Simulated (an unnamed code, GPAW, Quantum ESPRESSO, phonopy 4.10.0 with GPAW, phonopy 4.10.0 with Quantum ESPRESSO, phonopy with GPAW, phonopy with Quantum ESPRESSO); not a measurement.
# GaSi (Pm-3m): modes at Γ in several programs, part 2 of 2

Aim: the zone-centre modes of GaSi (Pm-3m) from the forces on displaced atoms, in more than one program.

unnamed code; DFT PBE, scalar-relativistic, plane waves, PAW (first level; the others are named where they enter).

So far, highest optical zone-centre mode (no LO-TO term) (cm⁻¹): step 5 (reference phonons by linear response) 150.

The structure was built from a prototype and need not be the compound's stable phase.

## 7. Force constants by phonopy, Quantum ESPRESSO PBE

Level of this step: DFT PBE, scalar-relativistic, plane waves, SSSP efficiency pseudopotentials (phonopy 4.10.0 with Quantum ESPRESSO).

Forces over shifts give the constants, symmetry fills in the rest, and the drift of the forces is removed so that the acoustic modes vanish at Γ.

phonons.py

```python
import numpy as np
import phonopy

ph = phonopy.load('phonopy_disp.yaml', produce_fc=False, is_nac=False)
f = np.load('forces.npy')
ph.forces = f - f.mean(axis=1, keepdims=True)
ph.produce_force_constants()
ph.symmetrize_force_constants()
ph.run_qpoints([[0, 0, 0]])
print('THz', np.round(ph.qpoints.frequencies[0], 3))
ph.set_irreps([0, 0, 0], degeneracy_tolerance=0.05)
ph.show_irreps()
```

On the command line:

```sh
python phonons.py
```

What it wrote:

```text
THz [0.    0.    0.    4.502 4.502 4.502]

-------------------------------
  Irreducible representations
-------------------------------
q-point: [0. 0. 0.]
Point group: m-3m
Point group at q-point: m-3m

Original rotation matrices:

     1         2         3         4         5         6
 --------  --------  --------  --------  --------  --------
  1  0  0  -1  0  0   0 -1  0   0  1  0  -1  0  0   1  0  0
  0  1  0   0 -1  0   1  0  0  -1  0  0   0 -1  0   0  1  0
  0  0  1   0  0 -1   0  0  1   0  0 -1   0  0  1   0  0 -1

     7         8         9        10        11        12
 --------  --------  --------  --------  --------  --------
  0  1  0   0 -1  0   1  0  0  -1  0  0   0 -1  0   0  1  0
 -1  0  0   1  0  0   0 -1  0   0  1  0  -1  0  0   1  0  0
  0  0  1   0  0 -1   0  0 -1   0  0  1   0  0 -1   0  0  1

    13        14        15        16        17        18
 --------  --------  --------  --------  --------  --------
 -1  0  0   1  0  0   0  1  0   0 -1  0   0  0  1   0  0 -1
  0  1  0   0 -1  0   1  0  0  -1  0  0   1  0  0  -1  0  0
  0  0 -1   0  0  1   0  0 -1   0  0  1   0  1  0   0 -1  0

    19        20        21        22        23        24
 --------  --------  --------  --------  --------  --------
  0  0  1   0  0 -1   0  0  1   0  0 -1   0  0  1   0  0 -1
  0 -1  0   0  1  0  -1  0  0   1  0  0   0  1  0   0 -1  0
  1  0  0  -1  0  0   0 -1  0   0  1  0  -1  0  0   1  0  0

    25        26        27        28        29        30
 --------  --------  --------  --------  --------  --------
  0  0 -1   0  0  1   0  0 -1   0  0  1   0  0 -1   0  0  1
  1  0  0  -1  0  0   0 -1  0   0  1  0  -1  0  0   1  0  0
  0 -1  0   0  1  0  -1  0  0   1  0  0   0  1  0   0 -1  0

    31        32        33        34        35        36
 --------  --------  --------  --------  --------  --------
  0  0 -1   0  0  1   0  1  0   0 -1  0   1  0  0  -1  0  0
[...]
37        38        39        40        41        42
 --------  --------  --------  --------  --------  --------
[...]
43        44        45        46        47        48
 --------  --------  --------  --------  --------  --------
[...]
Transformation matrix:

 1.000  0.000  0.000
 0.000  1.000  0.000
 0.000  0.000  1.000

Rotation matrices after transformation matrix:

     E         i        C4        S4       C4^2       sgh
 --------  --------  --------  --------  --------  --------
[...]
C4        S4       C4^2       sgh       C2        sgd
 --------  --------  --------  --------  --------  --------
[...]
C4^2       sgh       C2        sgd       C3        S6
 --------  --------  --------  --------  --------  --------
[...]
C2        sgd       C3        S6        C4        S4
 --------  --------  --------  --------  --------  --------
[...]
C3        S6        C2        sgd       C3        S6
 --------  --------  --------  --------  --------  --------
[...]
C4        S4        C3        S6        C4        S4
 --------  --------  --------  --------  --------  --------
[...]
0  1  0   0 -1  0   0  0  1   0  0 -1   0  0  1   0  0 -1
  1  0  0  -1  0  0   1  0  0  -1  0  0   0 -1  0   0  1  0

    C3        S6        C2        sgd       C3        S6
 --------  --------  --------  --------  --------  --------
  0 -1  0   0  1  0  -1  0  0   1  0  0   0 -1  0   0  1  0
  0  0  1   0  0 -1   0  0  1   0  0 -1   0  0 -1   0  0  1
 -1  0  0   1  0  0   0  1  0   0 -1  0   1  0  0  -1  0  0

    C2        sgd       C3        S6        C4        S4
 --------  --------  --------  --------  --------  --------
 -1  0  0   1  0  0   0  1  0   0 -1  0   1  0  0  -1  0  0
  0  0 -1   0  0  1   0  0 -1   0  0  1   0  0 -1   0  0  1
  0 -1  0   0  1  0  -1  0  0   1  0  0   0  1  0   0 -1  0

Character table:

  1 (  -0.000): T1u
    ( 3,   0.0) ( 3, 180.0) ( 1,   0.0) ( 1, 180.0) ( 1, 180.0) ( 1,   0.0)
    ( 1,   0.0) ( 1, 180.0) ( 1, 180.0) ( 1,   0.0) ( 1, 180.0) ( 1,   0.0)
    ( 1, 180.0) ( 1,   0.0) ( 1, 180.0) ( 1,   0.0) ( 0,   0.0) ( 0,   0.0)
    ( 1, 180.0) ( 1,   0.0) ( 0,   0.0) ( 0,   0.0) ( 1,   0.0) ( 1, 180.0)
    ( 0,   0.0) ( 0,   0.0) ( 1, 180.0) ( 1,   0.0) ( 0,   0.0) ( 0,   0.0)
    ( 1,   0.0) ( 1, 180.0) ( 0,   0.0) ( 0,   0.0) ( 1,   0.0) ( 1, 180.0)
    ( 0,   0.0) ( 0,   0.0) ( 1, 180.0) ( 1,   0.0) ( 0,   0.0) ( 0,   0.0)
    ( 1, 180.0) ( 1,   0.0) ( 0,   0.0) ( 0,   0.0) ( 1,   0.0) ( 1, 180.0)

  4 (   4.502): T1u
    ( 3,   0.0) ( 3, 180.0) ( 1,   0.0) ( 1, 180.0) ( 1, 180.0) ( 1,   0.0)
    ( 1,   0.0) ( 1, 180.0) ( 1, 180.0) ( 1,   0.0) ( 1, 180.0) ( 1,   0.0)
    ( 1, 180.0) ( 1,   0.0) ( 1, 180.0) ( 1,   0.0) ( 0,   0.0) ( 0,   0.0)
    ( 1, 180.0) ( 1,   0.0) ( 0,   0.0) ( 0,   0.0) ( 1,   0.0) ( 1, 180.0)
    ( 0,   0.0) ( 0,   0.0) ( 1, 180.0) ( 1,   0.0) ( 0,   0.0) ( 0,   0.0)
    ( 1,   0.0) ( 1, 180.0) ( 0,   0.0) ( 0,   0.0) ( 1,   0.0) ( 1, 180.0)
    ( 0,   0.0) ( 0,   0.0) ( 1, 180.0) ( 1,   0.0) ( 0,   0.0) ( 0,   0.0)
    ( 1, 180.0) ( 1,   0.0) ( 0,   0.0) ( 0,   0.0) ( 1,   0.0) ( 1, 180.0)
```

Worked out from the results:

* highest optical zone-centre mode (no LO-TO term): 150.2 cm⁻¹
* lowest optical zone-centre mode: 150.2 cm⁻¹

No LO-TO term; unit eigenvectors of the mass-weighted matrix. The modes at Γ (shares of kinetic energy by element, %):

```tsv
mode	frequency (cm⁻¹)	symmetry	Ga %	Si %
1	0.0	T1u	71	29
2	0.0	T1u	71	29
3	0.0	T1u	71	29
4	150.2	T1u	29	71
5	150.2	T1u	29	71
6	150.2	T1u	29	71
```

The highest optical mode goes from 149.7 cm⁻¹ in the first level to 150.2 cm⁻¹ in the same cell.

## 8. The two compared: unnamed-code PBE and Quantum ESPRESSO PBE SSSP efficiency 60

Modes are matched by rank at each shared wavevector, so modes of unlike symmetry can be paired where their order differs.

Numbers from this step:

```
root-mean-square difference : 0.5 cm⁻¹
largest difference          : 0.5 cm⁻¹
```

Mode numbers are those of the first run; the acoustic modes at Γ are left out. Frequencies side by side, by row:

```tsv
q (reciprocal lattice)	mode	unnamed-code PBE (cm⁻¹)	Quantum ESPRESSO PBE SSSP efficiency 60 (cm⁻¹)
0 0 0	4	149.7	150.2
0 0 0	5	149.7	150.2
0 0 0	6	149.7	150.2
```

The largest difference on the solved modes is 0.50 cm⁻¹, 0.33 % of the first level's highest frequency.

## 9. Forces on displaced atoms, GPAW PBE

Plane waves don't move with the atoms and converge with the cutoff; the PAW setups add fixed atomic parts.

This step: DFT PBE, scalar-relativistic, plane waves, GPAW PAW setups (GPAW 26.7.0).

forces.py

```python
import os
import numpy as np
from ase.io import read, write
from gpaw import GPAW, PW, FermiDirac
from glob import glob
from ase.parallel import parprint, world

def calculator(label):
    return GPAW(mode=PW(500), xc='PBE', kpts={'size': (12, 12, 12), 'gamma': True}, occupations=FermiDirac(0.1),
                convergence={'forces': 1e-4, 'density': 1e-7}, maxiter=200, txt=label + '.txt')

forces = []
for name in sorted(glob('POSCAR-*')):
    atoms = read(name, format='vasp')
    atoms.calc = calculator(name.replace('POSCAR', 'disp'))
    forces.append(atoms.get_forces())
    parprint(name, 'energy', round(atoms.get_potential_energy(), 6), 'eV  largest force', round(float(abs(forces[-1]).max()), 5), 'eV/A', flush=True)
if world.rank == 0:
    np.save('forces.npy', np.array(forces))
```

POSCAR

```
Ga Si
 1.0000000000000000
     3.2438597275999999    0.0000000000000000    0.0000000000000000
     0.0000000000000000    3.2438597275999999    0.0000000000000000
     0.0000000000000000    0.0000000000000000    3.2438597275999999
 Ga  Si 
   1   1
Direct
  0.0000000000000000  0.0000000000000000  0.0000000000000000
  0.5000000000000000  0.5000000000000000  0.5000000000000000
```

displace.py

```python
import phonopy
from phonopy.interface.calculator import read_crystal_structure, write_supercells_with_displacements

cell, info = read_crystal_structure('POSCAR', interface_mode='vasp')
ph = phonopy.Phonopy(cell, supercell_matrix=[1, 1, 1], primitive_matrix='P')
ph.generate_displacements(distance=0.02)
write_supercells_with_displacements('vasp', ph.supercell, ph.supercells_with_displacements)
ph.save('phonopy_disp.yaml')
print(len(ph.supercells_with_displacements), 'displaced supercells of', len(ph.supercell), 'atoms')
```

On the command line:

```sh
python displace.py
mpirun -n 2 gpaw python forces.py
```

What it wrote:

```text
POSCAR-001 energy -7.564941 eV  largest force 0.03855 eV/A
POSCAR-002 energy -7.564941 eV  largest force 0.03855 eV/A
```

The largest force component is 0.039 eV/Å.

## 10. From forces to phonons, GPAW PBE

phonons.py is that of step 7.

On the command line:

```sh
python phonons.py
```

What it wrote:

```text
THz [0.    0.    0.    4.851 4.851 4.851]

-------------------------------
  Irreducible representations
-------------------------------
q-point: [0. 0. 0.]
Point group: m-3m
Point group at q-point: m-3m

Original rotation matrices:

     1         2         3         4         5         6
 --------  --------  --------  --------  --------  --------
  1  0  0  -1  0  0   0 -1  0   0  1  0  -1  0  0   1  0  0
  0  1  0   0 -1  0   1  0  0  -1  0  0   0 -1  0   0  1  0
  0  0  1   0  0 -1   0  0  1   0  0 -1   0  0  1   0  0 -1

     7         8         9        10        11        12
 --------  --------  --------  --------  --------  --------
  0  1  0   0 -1  0   1  0  0  -1  0  0   0 -1  0   0  1  0
 -1  0  0   1  0  0   0 -1  0   0  1  0  -1  0  0   1  0  0
  0  0  1   0  0 -1   0  0 -1   0  0  1   0  0 -1   0  0  1

    13        14        15        16        17        18
 --------  --------  --------  --------  --------  --------
 -1  0  0   1  0  0   0  1  0   0 -1  0   0  0  1   0  0 -1
  0  1  0   0 -1  0   1  0  0  -1  0  0   1  0  0  -1  0  0
  0  0 -1   0  0  1   0  0 -1   0  0  1   0  1  0   0 -1  0

    19        20        21        22        23        24
 --------  --------  --------  --------  --------  --------
  0  0  1   0  0 -1   0  0  1   0  0 -1   0  0  1   0  0 -1
  0 -1  0   0  1  0  -1  0  0   1  0  0   0  1  0   0 -1  0
  1  0  0  -1  0  0   0 -1  0   0  1  0  -1  0  0   1  0  0

    25        26        27        28        29        30
 --------  --------  --------  --------  --------  --------
  0  0 -1   0  0  1   0  0 -1   0  0  1   0  0 -1   0  0  1
  1  0  0  -1  0  0   0 -1  0   0  1  0  -1  0  0   1  0  0
  0 -1  0   0  1  0  -1  0  0   1  0  0   0  1  0   0 -1  0

    31        32        33        34        35        36
 --------  --------  --------  --------  --------  --------
  0  0 -1   0  0  1   0  1  0   0 -1  0   1  0  0  -1  0  0
[...]
37        38        39        40        41        42
 --------  --------  --------  --------  --------  --------
[...]
43        44        45        46        47        48
 --------  --------  --------  --------  --------  --------
[...]
Transformation matrix:

 1.000  0.000  0.000
 0.000  1.000  0.000
 0.000  0.000  1.000

Rotation matrices after transformation matrix:

     E         i        C4        S4       C4^2       sgh
 --------  --------  --------  --------  --------  --------
[...]
C4        S4       C4^2       sgh       C2        sgd
 --------  --------  --------  --------  --------  --------
[...]
C4^2       sgh       C2        sgd       C3        S6
 --------  --------  --------  --------  --------  --------
[...]
C2        sgd       C3        S6        C4        S4
 --------  --------  --------  --------  --------  --------
[...]
C3        S6        C2        sgd       C3        S6
 --------  --------  --------  --------  --------  --------
[...]
C4        S4        C3        S6        C4        S4
 --------  --------  --------  --------  --------  --------
[...]
0  1  0   0 -1  0   0  0  1   0  0 -1   0  0  1   0  0 -1
  1  0  0  -1  0  0   1  0  0  -1  0  0   0 -1  0   0  1  0

    C3        S6        C2        sgd       C3        S6
 --------  --------  --------  --------  --------  --------
  0 -1  0   0  1  0  -1  0  0   1  0  0   0 -1  0   0  1  0
  0  0  1   0  0 -1   0  0  1   0  0 -1   0  0 -1   0  0  1
 -1  0  0   1  0  0   0  1  0   0 -1  0   1  0  0  -1  0  0

    C2        sgd       C3        S6        C4        S4
 --------  --------  --------  --------  --------  --------
 -1  0  0   1  0  0   0  1  0   0 -1  0   1  0  0  -1  0  0
  0  0 -1   0  0  1   0  0 -1   0  0  1   0  0 -1   0  0  1
  0 -1  0   0  1  0  -1  0  0   1  0  0   0  1  0   0 -1  0

Character table:

  1 (   0.000): T1u
    ( 3,   0.0) ( 3, 180.0) ( 1,   0.0) ( 1, 180.0) ( 1, 180.0) ( 1,   0.0)
    ( 1,   0.0) ( 1, 180.0) ( 1, 180.0) ( 1,   0.0) ( 1, 180.0) ( 1,   0.0)
    ( 1, 180.0) ( 1,   0.0) ( 1, 180.0) ( 1,   0.0) ( 0,   0.0) ( 0,   0.0)
    ( 1, 180.0) ( 1,   0.0) ( 0,   0.0) ( 0,   0.0) ( 1,   0.0) ( 1, 180.0)
    ( 0,   0.0) ( 0,   0.0) ( 1, 180.0) ( 1,   0.0) ( 0,   0.0) ( 0,   0.0)
    ( 1,   0.0) ( 1, 180.0) ( 0,   0.0) ( 0,   0.0) ( 1,   0.0) ( 1, 180.0)
    ( 0,   0.0) ( 0,   0.0) ( 1, 180.0) ( 1,   0.0) ( 0,   0.0) ( 0,   0.0)
    ( 1, 180.0) ( 1,   0.0) ( 0,   0.0) ( 0,   0.0) ( 1,   0.0) ( 1, 180.0)

  4 (   4.851): T1u
    ( 3,   0.0) ( 3, 180.0) ( 1,   0.0) ( 1, 180.0) ( 1, 180.0) ( 1,   0.0)
    ( 1,   0.0) ( 1, 180.0) ( 1, 180.0) ( 1,   0.0) ( 1, 180.0) ( 1,   0.0)
    ( 1, 180.0) ( 1,   0.0) ( 1, 180.0) ( 1,   0.0) ( 0,   0.0) ( 0,   0.0)
    ( 1, 180.0) ( 1,   0.0) ( 0,   0.0) ( 0,   0.0) ( 1,   0.0) ( 1, 180.0)
    ( 0,   0.0) ( 0,   0.0) ( 1, 180.0) ( 1,   0.0) ( 0,   0.0) ( 0,   0.0)
    ( 1,   0.0) ( 1, 180.0) ( 0,   0.0) ( 0,   0.0) ( 1,   0.0) ( 1, 180.0)
    ( 0,   0.0) ( 0,   0.0) ( 1, 180.0) ( 1,   0.0) ( 0,   0.0) ( 0,   0.0)
    ( 1, 180.0) ( 1,   0.0) ( 0,   0.0) ( 0,   0.0) ( 1,   0.0) ( 1, 180.0)
```

Worked out from the results:

* highest optical zone-centre mode (no LO-TO term): 161.8 cm⁻¹
* lowest optical zone-centre mode: 161.8 cm⁻¹

No LO-TO term; unit eigenvectors of the mass-weighted matrix. Modes at Γ, with each element's share of the kinetic energy:

```tsv
mode	frequency (cm⁻¹)	symmetry	Ga %	Si %
1	0.0	T1u	71	29
2	0.0	T1u	71	29
3	0.0	T1u	71	29
4	161.8	T1u	29	71
5	161.8	T1u	29	71
6	161.8	T1u	29	71
```

The highest optical mode goes from 150 cm⁻¹ in the first level to 162 cm⁻¹ in the same cell.

## 11. Side by side: unnamed-code PBE and GPAW PBE 500

Numbers from this step:

| Quantity | Value |
| --- | --- |
| root-mean-square difference | 12.1 cm⁻¹ |
| largest difference | 12.1 cm⁻¹ |

Optical modes, paired by symmetry label. Frequencies side by side, by row:

```tsv
q (reciprocal lattice)	mode	unnamed-code PBE (cm⁻¹)	GPAW PBE 500 (cm⁻¹)
0 0 0	4	149.7	161.8
0 0 0	5	149.7	161.8
0 0 0	6	149.7	161.8
```

The largest difference on the solved modes is 12.1 cm⁻¹, 8.1 % of the first level's highest frequency, on a mode that goes from 150 to 162 cm⁻¹. With one functional a miss of this size is no scatter between programs: it points to the potentials or settings of the second run.

## 12. All levels side by side

Results are set side by side.

Optical modes at the zone centre, no LO-TO term; the CPU times of displaced-cell rows hold their relaxation where they had one. Levels:

```tsv
level	volume (Å³/atom)	highest (cm⁻¹)	median (cm⁻¹)	lowest optical (cm⁻¹)	imaginary modes	CPU time (s)
unnamed-code PBE	17.07	149.7	149.7	149.7	0	40.3
Quantum ESPRESSO PBE SSSP efficiency 60	17.07	150.2	150.2	150.2	0	-
GPAW PBE 500	17.07	161.8	161.8	161.8	0	-
```

The highest mode spans 149.7 to 161.8 cm⁻¹ over the rows.

## 13. Results

| Property | Result |
| --- | --- |
| space group after relaxation | Pm-3m |
| volume per atom | 17.1 Å³ |
| highest and lowest optical mode, unnamed-code PBE | 150 and 150 cm⁻¹ |
| highest and lowest optical mode, Quantum ESPRESSO PBE SSSP efficiency 60 | 150 and 150 cm⁻¹ |
| highest and lowest optical mode, GPAW PBE 500 | 162 and 162 cm⁻¹ |
| highest optical zone-centre mode (no LO-TO term) (first level) | 149.7 cm⁻¹ |

With unnamed-code PBE the optical modes of GaSi at the zone centre lie at 150 cm⁻¹, so it is stable at Γ. In the first level's cell, Quantum ESPRESSO PBE SSSP efficiency 60 misses unnamed-code PBE by 0.33 %, and GPAW PBE 500, the farthest of those kept, misses it by 8.1 % of its highest frequency (root mean square). Quantum ESPRESSO PBE SSSP efficiency 60 and GPAW PBE 500 stand 7.8 % apart by the same measure. Where modes are paired by rank, a crossing of modes can hide larger changes than these shares show. Run on this crystal but set aside and not shown: GPAW PBE dzp (a grid too coarse for forces; it missed the first level by 14 % in the root mean square). No row of the table has an imaginary mode at the zone centre; other wavevectors were not solved. These are harmonic frequencies at zero temperature: anharmonic shifts and linewidths and thermal expansion are left out. In a metal the frequencies hang on the k mesh and the smearing, most of all near Kohn anomalies. The runs are without spin polarisation, although the cell has an odd electron count or an open d or f shell, so a magnetic state was not tested. The structure is a hypothetical one, built on a prototype. The electrons are smeared by 0.1 eV in the forces, which acts like an electron temperature; in a metal or semimetal, modes can move by several per cent with it and with the k mesh.

[Host names and launcher messages were left out of these logs when they were recorded.]

[Logs are printed without paths, hosts, clocks, repeated set-up lines and the standing remarks that a program may print on its own settings, such as how far it seeks lower states.]

[Hosts, paths, dates, database ids (printed as entryN), source tags and the programs' standing remarks are cut or masked in the printed files.]

[This study's Quantum ESPRESSO runs used version 7.5.]
